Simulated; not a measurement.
## SnPt (model cell, started as CsCl type), mode at q = (0, -0.5, -0.5) of 45.0i cm⁻¹, pattern of space group no. 10: energy from the parent against largest atomic shift, fitted and tested on a withheld row

System: SnPt (model cell, started as CsCl type), mode at q = (0, -0.5, -0.5) of 45.0i cm⁻¹, pattern of space group no. 10, 2 Pt and 2 Sn in the cell. Cell as run: a = 3.381, b = 4.781, c = 4.781 Å, angles 90.0, 90.0, 90.0°, 4 atoms. From the study “SnPt (model cell, started as CsCl type): a soft mode frozen in”.

Method: DFT PBE, scalar-relativistic, plane waves, PAW. Settings shared by all rows: cutoff 420 eV, Methfessel-Paxton occupations, smearing width 0.15 eV. Each path keeps the symmetry of its pattern, so a lower phase may lie along a pattern not tried. Spin-orbit coupling is left out, which can matter for the heavy elements here. The starting cell was built on a prototype and not taken from a measurement, so the phase need not exist.

Computed values, one withheld:

```
largest atomic shift (Å)  energy from the parent (meV/atom)
                       0                               0.00
                    0.04                              -0.73
                    0.08                              -2.52
                    0.14                              -5.77
                    0.22                                  ?
                    0.32                              -1.67
                    0.45                              33.28
```

**Question.** Fit the rows given and predict the energy from the parent at largest atomic shift = 0.22 Å.

**Law.** Measured from the parent, where it is zero, the energy is expanded in even powers of the amplitude, as for a mode whose two signs are alike. In symbols, E = c2 u² + c4 u⁴ + c6 u⁶, with energy from the parent in meV/atom.

**Fit.** Least squares on 5 rows gives c2 = -385.005, c4 = 4509.73 and c6 = -8873.61.

```csv
largest atomic shift (Å),computed,fit,computed − fit
0.04,-0.73,-0.604,-0.126
0.08,-2.52,-2.282,-0.238
0.14,-5.77,-5.880,0.110
0.32,-1.67,-1.665,-0.005
0.45,33.28,33.279,0.001
```

The quadratic term is negative, so the parent is unstable along this mode; the fit's minimum lies at u = 0.224 Å, 9.09 meV/atom down.

**Prediction.** At largest atomic shift = 0.22 Å the law predicts -9.076 meV/atom. The computed value is -7.93 meV/atom, 1.146 above the prediction (12.6 % of it). The row lies between fitted rows, so this is an interpolation. The miss is 8.8 times the rms residual of the fit, 0.130.

So the prediction fails: the law follows the fitted rows but not this one.

Wall times in the study that this comes from, which may hold more runs than are used here (PBE, SnPt, cutoff 420 eV), all on 4 threads of Intel Xeon Platinum 8259CL at 2.50GHz (Skylake/Cascade Lake), shared host:

| run | atoms | k-mesh | q-mesh | runs | wall time |
| --- | --- | --- | --- | --- | --- |
| SCF | 2 | 6×6×6 | – | 1 | 0.81 s |
| cell relaxation | 2 | 12×12×12 | – | 2 | 7.2 to 7.7 s each |
| SCF | 2 | 12×12×12 | – | 1 | 1.8 s |
| DFPT phonons | 2 | 12×12×12 | 4×4×4 | 1 | 7.3 min |
| SCF | 4 | 12×8×8 | – | 21 | 4 to 14 s each |
| cell relaxation | 4 | 12×8×8 | – | 2 | 40 to 94 s each |
| DFPT phonons | 4 | 12×8×8 | – | 2 | 86 s to 2.3 min each |

[Logs are printed without paths, hosts, clocks, repeated set-up lines and the standing remarks that a program may print on its own settings, such as how far it seeks lower states.]

[Hosts, paths, dates, database ids (printed as entryN), source tags and the programs' standing remarks are cut or masked in the printed files.]
